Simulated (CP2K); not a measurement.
# Inner-shell spectrum of 2-mercaptothiophene

Wanted: line positions and strengths at the C K edge of 2-mercaptothiophene.

Calculated with CP2K 2026.2; linear-response TDDFT with core-valence separation, all-electron GAPW.

Report form: the programs' logs are mostly left out.

## Step 1: The starting structure

Bond lengths: S1–C2 1.751 Å, C2–C3 1.377 Å, C3–C4 1.427 Å, C4–C5 1.378 Å, C2–S6 1.708 Å, C5–S6 1.712 Å, S1–H7 1.341 Å, C3–H8 1.083 Å, C4–H9 1.083 Å, C5–H10 1.082 Å. Angles: S1–C2–C3 125.9°, S1–C2–S6 122.1°, C3–C2–S6 112.0°, C2–S1–H7 97.2°, C2–C3–C4 112.1°, C2–C3–H8 123.6°, C4–C3–H8 124.3°, C3–C4–C5 111.9°, C3–C4–H9 124.6°, C5–C4–H9 123.5°, C4–C5–S6 112.0°, C4–C5–H10 127.8°, S6–C5–H10 120.2°, C2–S6–C5 92.0°.

## Step 2: Geometry

The start structure is a rough guess, built from the bonding pattern.

Contents of run.inp:

```
&GLOBAL
  PROJECT mol
  RUN_TYPE GEO_OPT
  PRINT_LEVEL LOW
  PREFERRED_DIAG_LIBRARY SCALAPACK
&END GLOBAL
&MOTION
  &GEO_OPT
    OPTIMIZER BFGS
    MAX_ITER 60
    MAX_FORCE 6.0E-4
    MAX_DR 6.0E-3
    RMS_DR 3.0E-3
  &END GEO_OPT
&END MOTION
&FORCE_EVAL
  &DFT
    BASIS_SET_FILE_NAME BASIS_MOLOPT_UZH
    POTENTIAL_FILE_NAME POTENTIAL_UZH
    CHARGE 0
    &MGRID
      CUTOFF 320
      REL_CUTOFF 40
    &END MGRID
    &SCF
      EPS_SCF 1.0E-6
      MAX_SCF 60
    &END SCF
    &XC
      &XC_FUNCTIONAL PBE
      &END XC_FUNCTIONAL
    &END XC
  &END DFT
  &SUBSYS
    &CELL
      ABC 13 13 13
      PERIODIC XYZ
    &END CELL
    &TOPOLOGY
      &CENTER_COORDINATES
      &END CENTER_COORDINATES
    &END TOPOLOGY
    &COORD
      S     2.688000   -0.076300   -0.126000
      C     0.942600    0.039500   -0.037700
      C     0.058300   -1.014600   -0.102100
      C    -1.298300   -0.584800   -0.000100
      C    -1.395800    0.782300    0.138300
      S     0.140700    1.536200    0.144400
      H     2.950600    1.233400   -0.009200
      H     0.364200   -2.047600   -0.216800
      H    -2.156500   -1.245100   -0.027000
      H    -2.293800    1.377000    0.236200
    &END COORD
    &KIND S
      BASIS_SET TZV2P-MOLOPT-PBE-GTH-q6
      POTENTIAL GTH-PBE-q6
    &END KIND
    &KIND C
      BASIS_SET TZV2P-MOLOPT-PBE-GTH-q4
      POTENTIAL GTH-PBE-q4
    &END KIND
    &KIND H
      BASIS_SET TZV2P-MOLOPT-PBE-GTH-q1
      POTENTIAL GTH-PBE-q1
    &END KIND
  &END SUBSYS
&END FORCE_EVAL
```

Started as:

```
> OMP_NUM_THREADS=2 cp2k.psmp -i run.inp -o run.out
```

Run time: 2.9 min. Hardware: 2 threads of Arm Neoverse V1, shared host; peak memory 1.2 GiB.

The optimisation converged. Bond lengths (Å): S1–C2 1.759, C2–C3 1.381, C2–S6 1.731, C3–C4 1.424, C4–C5 1.374, C5–S6 1.724, S–H 1.350, C–H 1.085 to 1.088.

## Step 3: C K edge, PBEh(45%), aug-cc-pVDZ

One atom of each bonding pattern is excited: C2 (bonded to C and 2 S), C3 (bonded to 2 C and H), C4 (bonded to 2 C and H) and C5 (bonded to C, S and H).

Contents of run.inp:

```
&GLOBAL
  PROJECT mol
  RUN_TYPE ENERGY
  PRINT_LEVEL LOW
  PREFERRED_DIAG_LIBRARY SCALAPACK
&END GLOBAL
&FORCE_EVAL
  &DFT
    BASIS_SET_FILE_NAME EMSL_BASIS_SETS
    POTENTIAL_FILE_NAME POTENTIAL
    AUTO_BASIS RI_XAS MEDIUM
    CHARGE 0
    &MGRID
      CUTOFF 300
      REL_CUTOFF 50
      NGRIDS 5
    &END MGRID
    &QS
      METHOD GAPW
    &END QS
    &POISSON
      PERIODIC NONE
      PSOLVER WAVELET
    &END POISSON
    &SCF
      SCF_GUESS ATOMIC
      EPS_SCF 1.0E-07
      MAX_SCF 60
    &END SCF
    &XC
      &XC_FUNCTIONAL
        &HYB_GGA_XC_PBEH
          _BETA 0.45
        &END HYB_GGA_XC_PBEH
      &END XC_FUNCTIONAL
      &HF
        FRACTION 0.45
        &MEMORY
          MAX_MEMORY 4800
        &END MEMORY
      &END HF
    &END XC
    &XAS_TDP
      &DONOR_STATES
        DEFINE_EXCITED BY_INDEX
        ATOM_LIST 2 3 4 5
        STATE_TYPES 1s 1s 1s 1s
        N_SEARCH 14
        LOCALIZE
      &END DONOR_STATES
      TAMM_DANCOFF T
      N_EXCITED 30
      GRID C 150 200
      &KERNEL
        RI_REGION 3
        &XC_FUNCTIONAL
          &HYB_GGA_XC_PBEH
            _BETA 0.45
          &END HYB_GGA_XC_PBEH
        &END XC_FUNCTIONAL
        &EXACT_EXCHANGE
          FRACTION 0.45
        &END EXACT_EXCHANGE
      &END KERNEL
    &END XAS_TDP
    &LOCALIZE
    &END LOCALIZE
  &END DFT
  &SUBSYS
    &CELL
      ABC 14 14 14
      PERIODIC NONE
    &END CELL
    &TOPOLOGY
      &CENTER_COORDINATES
      &END CENTER_COORDINATES
    &END TOPOLOGY
    &COORD
      S     2.705671   -0.095886   -0.129482
      C     0.954988    0.042393   -0.037434
      C     0.059721   -1.007913   -0.099618
      C    -1.294388   -0.577507    0.001554
      C    -1.418034    0.784423    0.138109
      S     0.126711    1.550945    0.144890
      H     2.968855    1.223243   -0.012043
      H     0.362881   -2.046238   -0.214559
      H    -2.146511   -1.253295   -0.027315
      H    -2.319894    1.379834    0.235899
    &END COORD
    &KIND S
      BASIS_SET aug-cc-pVDZ
      POTENTIAL ALL
    &END KIND
    &KIND C
      BASIS_SET aug-cc-pVDZ
      POTENTIAL ALL
    &END KIND
    &KIND H
      BASIS_SET aug-cc-pVDZ
      POTENTIAL ALL
    &END KIND
  &END SUBSYS
&END FORCE_EVAL
```

Wall time 1.9 min (2 threads); peak memory 2.2 GiB.

182 basis functions. The leading line of an atom is its first one with 35 % of the strongest within 2.5 eV of its lowest line over the strength cut. The first lines with a strength over 0.0015, states within 0.01 eV together:

```csv
atom,energy (eV),states,"strength, one atom"
C2 (bonded to C and 2 S),282.68,1,0.0530
,284.56,1,0.0170
,284.99,1,0.0454
,286.20,1,0.0046
,286.86,1,0.0057
,288.13,1,0.0034
,288.33,1,0.0043
C3 (bonded to 2 C and H),281.88,1,0.0419
,283.97,1,0.0108
,284.19,1,0.0071
,284.47,1,0.0053
,285.37,1,0.0027
,286.10,1,0.0039
,286.36,1,0.0074
C4 (bonded to 2 C and H),281.79,1,0.0471
,284.14,1,0.0094
,284.38,1,0.0093
,284.61,1,0.0058
,285.99,1,0.0031
,286.18,1,0.0018
,287.02,1,0.0021
"C5 (bonded to C, S and H)",281.92,1,0.0483
,284.07,1,0.0295
,284.91,1,0.0108
,285.52,1,0.0071
,285.99,1,0.0061
,286.68,1,0.0030
,287.64,1,0.0052
```

On this uncorrected scale the thresholds (GW2X ionisation energy less its shift, from the run below) lie at C2 287.8, C3 286.2, C4 286.3 and C5 286.9 eV; lines above them are discretised continuum.

Broadened with Gaussians of full width 0.5 eV, alike atoms added (oscillator strength per eV; rows of zeros left out):

```csv
E (eV),sum,C2,C3,C4
281.25,0.005,0.000,0.001,0.004
281.50,0.065,0.000,0.016,0.036
281.75,0.218,0.000,0.065,0.087
282.00,0.205,0.001,0.067,0.054
282.25,0.065,0.013,0.017,0.008
282.50,0.073,0.069,0.001,0.000
282.75,0.094,0.094,0.000,0.000
283.00,0.032,0.032,0.000,0.000
283.25,0.003,0.003,0.000,0.000
283.50,0.004,0.000,0.002,0.000
283.75,0.035,0.000,0.014,0.003
284.00,0.101,0.001,0.030,0.018
284.25,0.109,0.011,0.027,0.032
284.50,0.091,0.037,0.016,0.029
284.75,0.100,0.067,0.005,0.013
285.00,0.114,0.089,0.003,0.003
285.25,0.062,0.040,0.007,0.003
285.50,0.031,0.005,0.006,0.005
285.75,0.028,0.001,0.005,0.007
286.00,0.041,0.005,0.011,0.010
286.25,0.045,0.009,0.019,0.008
286.50,0.033,0.008,0.013,0.005
286.75,0.029,0.011,0.005,0.004
287.00,0.029,0.009,0.008,0.007
287.25,0.035,0.005,0.017,0.010
287.50,0.045,0.004,0.016,0.012
287.75,0.056,0.004,0.015,0.013
288.00,0.059,0.009,0.021,0.013
288.25,0.055,0.013,0.017,0.018
288.50,0.038,0.008,0.006,0.020
288.75,0.023,0.003,0.002,0.012
289.00,0.021,0.005,0.001,0.005
289.25,0.018,0.009,0.001,0.001
289.50,0.021,0.012,0.001,0.004
289.75,0.029,0.013,0.003,0.012
290.00,0.032,0.014,0.006,0.011
```

## Step 4: GW2X correction, C K edge

Changed: GW2X switched on. The orbitals of the earlier run with this functional and basis are copied in, so most of the SCF is skipped.

run.inp: that of step 3 with these lines changed.

```diff
@@ -25,3 +25,3 @@
     &SCF
-      SCF_GUESS ATOMIC
+      SCF_GUESS RESTART
       EPS_SCF 1.0E-07
@@ -64,2 +64,4 @@
       &END KERNEL
+      &GW2X
+      &END GW2X
     &END XAS_TDP
```

It took 47 s on 2 threads; peak memory 2.2 GiB.

The closing ENERGY line (-948.840 Ha) differs from the SCF total energy (-950.828 Ha); it is printed after the GW2X step and isn't used here.

Against PBEh(45%) in aug-cc-pVDZ, the leading lines move by +4.55 eV (C2, to 287.23), +5.47 eV (C3, to 287.35), +5.61 eV (C4, to 287.40) and +5.12 eV (C5, to 287.04).

```csv
atom,GW2X shift (eV),core ionisation energy (eV),leading line (eV),term value (eV)
C2,4.55,292.36,287.23,5.13
C3,5.47,291.71,287.35,4.36
C4,5.61,291.94,287.40,4.54
C5,5.13,291.98,287.04,4.94
```

## Step 5: Another basis, C K edge

Changed: basis from aug-cc-pVDZ to 6-311G**.

run.inp: that of step 3 with these lines changed.

```diff
@@ -90,3 +90,3 @@
     &KIND S
-      BASIS_SET aug-cc-pVDZ
+      BASIS_SET 6-311G**
       POTENTIAL ALL
@@ -94,3 +94,3 @@
     &KIND C
-      BASIS_SET aug-cc-pVDZ
+      BASIS_SET 6-311G**
       POTENTIAL ALL
@@ -98,3 +98,3 @@
     &KIND H
-      BASIS_SET aug-cc-pVDZ
+      BASIS_SET 6-311G**
       POTENTIAL ALL
```

Run time: 80 s. Hardware: 2 threads; peak memory 1.8 GiB; 2.1 min of CPU time.

Against PBEh(45%) in aug-cc-pVDZ, the leading lines move by -0.20 eV (C2, to 282.48), -0.26 eV (C3, to 281.62), -0.25 eV (C4, to 281.54) and -0.26 eV (C5, to 281.66). The next line of C2 over the strength cut lies 1.82 eV higher, against 1.88.

```csv
atom,energy (eV),states,"strength, one atom"
C2 (bonded to C and 2 S),282.48,1,0.0548
,284.30,1,0.0174
,284.76,1,0.0475
,286.51,1,0.0097
C3 (bonded to 2 C and H),281.62,1,0.0432
,283.87,1,0.0118
,284.05,1,0.0036
,284.48,1,0.0136
C4 (bonded to 2 C and H),281.54,1,0.0482
,283.98,1,0.0105
,284.30,1,0.0066
,284.81,1,0.0179
"C5 (bonded to C, S and H)",281.66,1,0.0500
,283.75,1,0.0313
,285.19,1,0.0101
,285.52,1,0.0213
```

## Step 6: Full TDDFT, C K edge

Changed: the Tamm–Dancoff approximation dropped. The orbitals of the earlier run with this functional and basis are copied in, so most of the SCF is skipped.

run.inp: that of step 3 with these lines changed.

```diff
@@ -25,3 +25,3 @@
     &SCF
-      SCF_GUESS ATOMIC
+      SCF_GUESS RESTART
       EPS_SCF 1.0E-07
@@ -50,3 +50,3 @@
       &END DONOR_STATES
-      TAMM_DANCOFF T
+      TAMM_DANCOFF F
       N_EXCITED 30
```

It took 44 s on 2 threads; peak memory 2.1 GiB.

Against PBEh(45%) in aug-cc-pVDZ, the leading lines stay where they were.

## Step 7: Scalar relativity, C K edge

Changed: relativity from none to ZORA.

run.inp: that of step 3 with these lines changed.

```diff
@@ -29,2 +29,7 @@
     &END SCF
+    &RELATIVISTIC
+      METHOD ZORA
+      ZORA_TYPE MP
+      TRANSFORMATION ATOM
+    &END RELATIVISTIC
     &XC
```

The job ended after 1.9 min (2 threads; peak memory 2.2 GiB).

Against PBEh(45%) in aug-cc-pVDZ, the leading lines move by +0.22 eV (C2, to 282.90), +0.21 eV (C3, to 282.09), +0.24 eV (C4, to 282.03) and +0.24 eV (C5, to 282.16). The next line of C2 over the strength cut lies 1.95 eV higher, against 1.88.

## Step 8: The C K edge level by level

```csv
level,exact exchange (%),C2 (eV),C3 (eV),C4 (eV),C5 (eV)
PBEh(45%),45,282.68,281.88,281.79,281.92
PBEh(45%) + GW2X,45,287.23,287.35,287.40,287.04
```

Leading lines.

## Step 9: What came out

| Item | Value |
| --- | --- |
| C 1s ionisation energy, PBEh(45%) + GW2X | C2 292.36, C3 291.71, C4 291.94 and C5 291.98 eV |
| C K edge, leading lines, PBEh(45%) + GW2X | C2 287.23 eV, C3 287.35 eV, C4 287.40 eV and C5 287.04 eV |

**Reading.** ZORA raises the C K line by 0.22 eV in this basis. At PBEh(45%) + GW2X the leading lines run from C5 (bonded to C, S and H) to C4 (bonded to 2 C and H) over 0.36 eV. Not shown: BHandHLYP + GW2X at the C K edge and BHandHLYP at the C K edge, which gave a spurious low root or one that runs against the share of exact exchange. Lines are vertical, at one geometry, with no vibrational structure. GW2X ionisation energies and lines can be off by 1 to 2 eV either way, and a good line position may hide errors that cancel. These values hold no scalar relativity, about 0.1 eV for C 1s. Rydberg lines, and the discretised continuum above threshold, depend on the basis and the box.

[Logs are printed without paths, hosts, clocks, repeated set-up lines and the standing remarks that a program may print on its own settings, such as how far it seeks lower states.]

[Hosts, paths, dates, database ids (printed as entryN), source tags and the programs' standing remarks are cut or masked in the printed files.]
